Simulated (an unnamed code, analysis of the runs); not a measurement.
# linear Rb chain: one bond drawn out, part 4 of 4

How fast does the current decay across a gap in a linear Rb chain?

unnamed code; DFT PBE, plane waves, PAW; relaxation of a chain's period (the session's first sound run).

So far, conductance of the junction (G₀): step 4 (transmission, stretch of the bond -0.2 Å) 0.998; step 7 (stretch of the bond 0.7 Å) 0.962; step 8 (stretch of the bond 1.2 Å) 0.876; step 9 (stretch of the bond 1.8 Å) 0.706; step 11 (stretch of the bond 2.5 Å) 0.460.

**12. The open system, stretch of the bond 3.3 Å**

Level of this step: DFT PBE, plane waves, PAW; transmission of a junction in a chain (unnamed code).

The bond is now opened by 3.3 Å, the other bonds kept.

The cell differs from the one that the last finished run ended in (c 56.719 → 57.519 Å).

input.yaml reads:

```yaml
crystal:
  lattice:
    - [12.0, 0.0, 0.0]
    - [0.0, 12.0, 0.0]
    - [0.0, 0.0, 57.519166746]
  atoms:
    - { symbol: Rb, position: [0.5, 0.5, 0.0] }
    - { symbol: Rb, position: [0.5, 0.5, 0.078552318] }
    - { symbol: Rb, position: [0.5, 0.5, 0.157104637] }
    - { symbol: Rb, position: [0.5, 0.5, 0.235656955] }
    - { symbol: Rb, position: [0.5, 0.5, 0.314209273] }
    - { symbol: Rb, position: [0.5, 0.5, 0.392761592] }
    - { symbol: Rb, position: [0.5, 0.5, 0.52868609] }
    - { symbol: Rb, position: [0.5, 0.5, 0.607238408] }
    - { symbol: Rb, position: [0.5, 0.5, 0.685790727] }
    - { symbol: Rb, position: [0.5, 0.5, 0.764343045] }
    - { symbol: Rb, position: [0.5, 0.5, 0.842895363] }
    - { symbol: Rb, position: [0.5, 0.5, 0.921447682] }
kpoints:
  mp_grid: { grid: [1, 1, 3] }
scf:
  occupations: { method: fermi_dirac, width: 0.05 }
hamiltonian:
  xc: pbe
output:
  transmission:
    e_range: [-2, 2]
    de: 0.035
    kmesh: [1, 1]
    reduced_basis: true
    leads: [[11, 0]]
  dos: { projected: true, e_range: [-4, 3] }
  write_potential: true
  write_density: true
  volumetric_format: npy
```

Started as:

```console
$ dft run input.yaml --threads 8 --pin off --max-ram 16384MiB --backend cpu --events-out ev --progress --plain --runs-dir out
```

Numbers of over 12 decimals in the logs are rounded to 6 here.

Log:

```text
[...]
Crystal: 12 atoms, lattice volume = 8282.760 Å³
Basis set: ecut = 420 eV, 161905 PW (Γ)
Bands: 66, of which v1, the nominal top of the filled ones, is band 54 counted from 1 (53 counted from 0)
Symmetry: 16 space group operations
[...]
k-points: 2 of 3
[...]
basis      : 1265 plane waves across, 72 finite elements along
  points     : 1, standing for a mesh of 1 x 1
[...]
filled         : 2.2 meV over the level at which it is neutral
    channels       : 1.000000e0 a spin
[...]
junction   : crystal 0 to crystal 0, -2.26 to 50.74 Å
    transmission   : 2.200076e-1 a spin
[...]
conductance    : 1.1639e13 S/m² at 300 K (1.1626e13 on every other energy)
[...]
resistance     : 6.7333e-2 Ω µm² beyond half of each lead's own
[key lines of the parts left out:]
SCF converged after 9 iterations
Free energy (F): -39203.104573 eV
Fermi energy:    -1.711357 eV
```

The job ended after 4 min (8 threads of Arm Neoverse V2, shared host; peak memory 6.7 GiB).

The transmission, one spin by energy, zero at the Fermi level:

```csv
energy (eV),"transmission, one spin"
-2.000,0
-1.895,0
-1.790,0
-1.685,0
-1.615,0
-1.510,0
-1.405,0
-1.300,0
-1.195,0
-1.090,0
-0.985,0
-0.915,0
-0.810,0
-0.705,0
-0.600,0.00201
-0.495,0.0261
-0.390,0.0584
-0.285,0.0952
-0.215,0.124
-0.110,0.182
-0.005,0.220
0.100,0.216
0.205,0.214
0.310,0.239
0.415,0.287
0.485,0.324
0.590,0.382
0.695,0.445
0.800,0.518
0.905,0.598
1.010,0.677
1.115,0.751
1.185,0.800
1.290,0.968
1.395,1.27
1.430,1.32
1.500,0.353
1.605,1.07
1.710,1.36
1.815,1.88
1.885,1.98
```

The conductance is 0.216 G₀, with 1 channel a spin open in the lead. The conductance is 0.47 times that of the last run that gave one. The lead's Hamiltonian steps by 1.9 meV, which the program lets pass, though it counts in the error estimate.

**13. The open system, stretch of the bond 4.2 Å**

The bond is now opened by 4.2 Å, the other bonds kept.

The cell differs from the one that the last finished run ended in (c 57.519 → 58.419 Å).

input.yaml, the sections that differ from step 12:

```yaml
crystal:
  lattice:
    - [12.0, 0.0, 0.0]
    - [0.0, 12.0, 0.0]
    - [0.0, 0.0, 58.419166746]
  atoms:
    - { symbol: Rb, position: [0.5, 0.5, 0.0] }
    - { symbol: Rb, position: [0.5, 0.5, 0.077342149] }
    - { symbol: Rb, position: [0.5, 0.5, 0.154684298] }
    - { symbol: Rb, position: [0.5, 0.5, 0.232026447] }
    - { symbol: Rb, position: [0.5, 0.5, 0.309368596] }
    - { symbol: Rb, position: [0.5, 0.5, 0.386710745] }
    - { symbol: Rb, position: [0.5, 0.5, 0.535947106] }
    - { symbol: Rb, position: [0.5, 0.5, 0.613289255] }
    - { symbol: Rb, position: [0.5, 0.5, 0.690631404] }
    - { symbol: Rb, position: [0.5, 0.5, 0.767973553] }
    - { symbol: Rb, position: [0.5, 0.5, 0.845315702] }
    - { symbol: Rb, position: [0.5, 0.5, 0.922657851] }
# kpoints, scf, hamiltonian, output: as in step 12
```

Log:

```text
[...]
Crystal: 12 atoms, lattice volume = 8412.360 Å³
Basis set: ecut = 420 eV, 164491 PW (Γ)
Bands: 66, of which v1, the nominal top of the filled ones, is band 54 counted from 1 (53 counted from 0)
Symmetry: 16 space group operations
[...]
k-points: 2 of 3
[...]
basis      : 1265 plane waves across, 73 finite elements along
  points     : 1, standing for a mesh of 1 x 1
[...]
filled         : 2.3 meV over the level at which it is neutral
    channels       : 1.000000e0 a spin
[...]
junction   : crystal 0 to crystal 0, -2.26 to 51.64 Å
    transmission   : 7.225489e-2 a spin
[...]
conductance    : 3.8167e12 S/m² at 300 K (3.8121e12 on every other energy)
[...]
resistance     : 2.4342e-1 Ω µm² beyond half of each lead's own
[key lines of the parts left out:]
SCF converged after 9 iterations
Free energy (F): -39203.090177 eV
Fermi energy:    -1.712464 eV
```

It took 4.7 min on 8 threads; peak memory 6.7 GiB; 12 min of CPU time.

The conductance is 0.0709 G₀, with 1 channel a spin open in the lead. The conductance is 0.33 times that of the last run that gave one. The lead's Hamiltonian steps by 2.1 meV, which the program lets pass, though it counts in the error estimate.

**14. The series together**

Times are for 8 threads of Arm Neoverse V2, shared host. The runs compared:

```csv
no.,stretch of the bond (Å),conductance at 300 K (G₀),time,memory (GiB)
1,-0.2,0.9980,4 min,6.3
2,0.3,0.9940,4.4 min,6.3
3,0.7,0.9622,4.6 min,6.3
4,1.2,0.8755,4.5 min,6.4
5,1.8,0.7060,4.8 min,6.5
6,2.5,0.4602,4.4 min,6.5
7,3.3,0.2163,4 min,6.7
8,4.2,0.07093,4.7 min,6.7
```

The runs together. The transmission by energy, zero at the Fermi level:

```csv
energy (eV),-0.2,0.3,1.2,1.8,3.3,4.2
-2.0000,0,0,0,0,0,0
-1.7550,0,0,0,0,0,0
-1.5100,0,0,0,0,0,0
-1.2650,0,0,0,0,0,0
-0.9850,0,0,0,0,0,0
-0.7400,0,0,0,0,0,0
-0.4950,0.976,0.938,0.413,0.196,0.0261,0.00672
-0.2500,0.995,0.986,0.759,0.521,0.109,0.0311
-0.0050,0.998,0.994,0.878,0.711,0.220,0.0723
0.2400,0.998,0.994,0.876,0.704,0.219,0.0757
0.4850,0.999,0.997,0.923,0.800,0.324,0.128
0.7650,1.000,0.999,0.962,0.890,0.493,0.240
1.0100,1.000,1.000,0.986,0.952,0.677,0.410
1.2550,1.000,1,0.998,0.989,0.850,0.639
1.4300,2.96,2.93,2.32,1.94,1.32,1.05
1.4650,2.96,2.93,2.31,1.90,1.30,1.14
1.5000,1.97,1.94,1.41,1.04,0.353,0.152
1.7450,3.96,3.91,3.12,2.57,1.61,1.20
1.9200,4.70,4.59,3.49,3.02,2.13,1.70
```

**15. The trend**

This step: exponential fit of the tunnelling conductance (analysis of the runs above).

A straight line through the logarithm tests for exponential decay.

The conductance of the junction by stretch of one bond:

```csv
stretch of one bond (Å),conductance of the junction (G₀)
1.800,0.706
2.500,0.460
3.300,0.216
4.200,0.0709
```

Least-squares line through the logarithm of the conductance of the junction (ln values against stretch of one bond). The fit:

```csv
slope,intercept,r.m.s. residual,points
-0.9638,1.518,0.1238,4
```

By hand, from the two widest gaps: β = ln(0.216 / 0.0709) / 0.9 Å = 1.24 per Å. With G ∝ exp(−2κd), κ = 0.619 Å⁻¹, and a flat barrier of ħ²κ²/2m = 3.81 eV·Å² × κ² = 1.46 eV would give it.

**16. The same system on other settings**

This step: DFT PBE, plane waves, PAW; transmission of a junction in a chain; changed: output.transmission.reduced_basis = false (unnamed code).

The atoms of the transmission run (1.2 Å) are kept and the input is varied, to see whether the result depends on it.

input.yaml reads:

```yaml
crystal:
  lattice:
    - [12.0, 0.0, 0.0]
    - [0.0, 12.0, 0.0]
    - [0.0, 0.0, 55.419166746]
  atoms:
    - { symbol: Rb, position: [0.5, 0.5, 0.0] }
    - { symbol: Rb, position: [0.5, 0.5, 0.081528903] }
    - { symbol: Rb, position: [0.5, 0.5, 0.163057807] }
    - { symbol: Rb, position: [0.5, 0.5, 0.24458671] }
    - { symbol: Rb, position: [0.5, 0.5, 0.326115614] }
    - { symbol: Rb, position: [0.5, 0.5, 0.407644517] }
    - { symbol: Rb, position: [0.5, 0.5, 0.510826579] }
    - { symbol: Rb, position: [0.5, 0.5, 0.592355483] }
    - { symbol: Rb, position: [0.5, 0.5, 0.673884386] }
    - { symbol: Rb, position: [0.5, 0.5, 0.75541329] }
    - { symbol: Rb, position: [0.5, 0.5, 0.836942193] }
    - { symbol: Rb, position: [0.5, 0.5, 0.918471097] }
kpoints:
  mp_grid: { grid: [1, 1, 3] }
scf:
  occupations: { method: fermi_dirac, width: 0.05 }
hamiltonian:
  xc: pbe
output:
  transmission:
    e_range: [-2, 2]
    de: 0.035
    kmesh: [1, 1]
    reduced_basis: false
    leads: [[11, 0]]
  dos: { projected: true, e_range: [-4, 3] }
  write_potential: true
  write_density: true
  volumetric_format: npy
```

Log:

```text
Engine: dft, aarch64-unknown-linux-gnu
Pseudopotentials: kind: paw
Pseudopotential: Rb, paw, valence charge 9, recommended cutoff 420 eV (normal), Rb.paw
Functional definition: PBE
  parameter kappa = 0.804
  parameter beta = 0.066725
  exchange = pbe_x(kappa = kappa, mu = beta*pi^2/3)
  correlation = pbe_c(beta = beta)
Crystal: 12 atoms, lattice volume = 7980.360 Å³
Basis set: ecut = 420 eV, 155929 PW (Γ)
Bands: 66, of which v1, the nominal top of the filled ones, is band 54 counted from 1 (53 counted from 0)
Symmetry: 16 space group operations
Space group: P4/mmm (ITA 123), of the structure as read, at distance tolerance 2.0e-4 Å
k-points: 2 of 3
Non-local potential: Rb, projectors of the file, l = 0: 3, l = 1: 2, l = 2: 2
PAW form: soft (Blöchl's): semilocal exchange-correlation on the pseudo side does not see the compensation charge
PAW one-centre angular grid: Rb, 110 points (default); XC on 64 Gauss nodes
Initial density: superposition of atomic densities (neutral atoms: chi_scale 0, normalization atom), corrected by the library's trained network
Initial wavefunctions: pseudopotential atomic-orbital guess
Functional: x = pbe(κ = 0.804, μ = 0.219515), c = pbe(β = 0.066725)
SCF iter   1: F=—  HF=-39203.229313 eV  |F-HF|=—  |Δ(HF+E_count)|=         —  Δρ=2.12e-4  dr2=2.14e-2  ethr=1.77e-3  ⟨swp⟩=11.5  Hψ=568  notcnv=0
preconditioner: auto → LDOS  [metal: Δε(μ)=0.051 eV  Ē_g=1.384 eV  σ=0.050 eV  W_gap=0.25  n_scr=330 (ndim 8)  ℏωp=1.4 eV  f_vac=0.678  D(μ)=10.80/eV (n_scr^D=8)  β→1.0]
SCF iter   2: F=—  HF=-39203.240597 eV  |F-HF|=—  |Δ(HF+E_count)|=   1.13e-2  Δρ=1.35e-4  dr2=2.07e-3  ethr=1.99e-5  ⟨swp⟩=2.5  Hψ=261  notcnv=0
SCF iter   3: F=—  HF=-39203.242110 eV  |F-HF|=—  |Δ(HF+E_count)|=   1.51e-3  Δρ=8.47e-5  dr2=1.23e-3  ethr=1.91e-6  ⟨swp⟩=3.0  Hψ=250  notcnv=0
SCF iter   4: F=—  HF=-39203.241996 eV  |F-HF|=—  |Δ(HF+E_count)|=   1.14e-4  Δρ=1.71e-5  dr2=4.73e-5  ethr=1.14e-6  ⟨swp⟩=2.0  Hψ=217  notcnv=0
SCF iter   5: F=—  HF=-39203.242342 eV  |F-HF|=—  |Δ(HF+E_count)|=   3.46e-4  Δρ=4.76e-6  dr2=4.10e-6  ethr=4.38e-8  ⟨swp⟩=3.0  Hψ=225  notcnv=0
SCF iter   6: F=—  HF=-39203.242346 eV  |F-HF|=—  |Δ(HF+E_count)|=   3.59e-6  Δρ=2.25e-6  dr2=8.10e-7  ethr=3.80e-9  ⟨swp⟩=2.5  Hψ=226  notcnv=0
SCF iter   7: F=-39203.242346 eV  HF=-39203.242346 eV  |F-HF|=6.40e-9  |Δ(HF+E_count)|=   4.90e-8  Δρ=6.26e-7  dr2=9.00e-8  ethr=9.26e-11  ⟨swp⟩=127.0  Hψ=1221  notcnv=0
SCF 1 converged in 7 iterations: F = -39203.242346 eV  dr2 = 9.00e-8
[...]
transmission: 9 of 89 steps passed
transmission: 18 of 89 steps passed
[...]
transmission: 45 of 89 steps passed
```

It took 53 min on 8 threads; peak memory 11 GiB.

The run was cut off at the time limit after its SCF cycle had converged; no result of it is taken.

**17. What came out**

| Property | Result |
| --- | --- |
| conductance, bond stretched by -0.2 Å | 0.998 G₀ |
| conductance, bond stretched by 0.3 Å | 0.994 G₀ |
| conductance, bond stretched by 0.7 Å | 0.962 G₀ |
| conductance, bond stretched by 1.2 Å | 0.876 G₀ |
| conductance, bond stretched by 1.8 Å | 0.706 G₀ |
| conductance, bond stretched by 2.5 Å | 0.460 G₀ |
| conductance, bond stretched by 3.3 Å | 0.216 G₀ |
| conductance, bond stretched by 4.2 Å | 0.0709 G₀ |
| mean slope of −ln G over the 4 widest gaps | 0.96 per Å, one decade in 2.39 Å |

The conductance falls from 0.998 G₀ to 0.0709 G₀ as the bond goes from -0.2 to 4.2 Å of stretch. The fit over the 4 widest gaps begins near contact or bends, so its slope of 0.96 per Å is a mean and no vacuum decay constant. The other bonds were kept at the relaxed length, so the jump to contact of a real chain is absent. Transport is coherent and elastic here: the atoms are frozen, so scattering by vibrations plays no part. The lead's cell of one atom keeps the chain straight and evenly spaced; a zigzag or dimerised form may lie lower.

[Logs are printed without paths, hosts, clocks, repeated set-up lines and the standing remarks that a program may print on its own settings, such as how far it seeks lower states.]

[Hosts, paths, dates, database ids (printed as entryN), source tags and the programs' standing remarks are cut or masked in the printed files.]
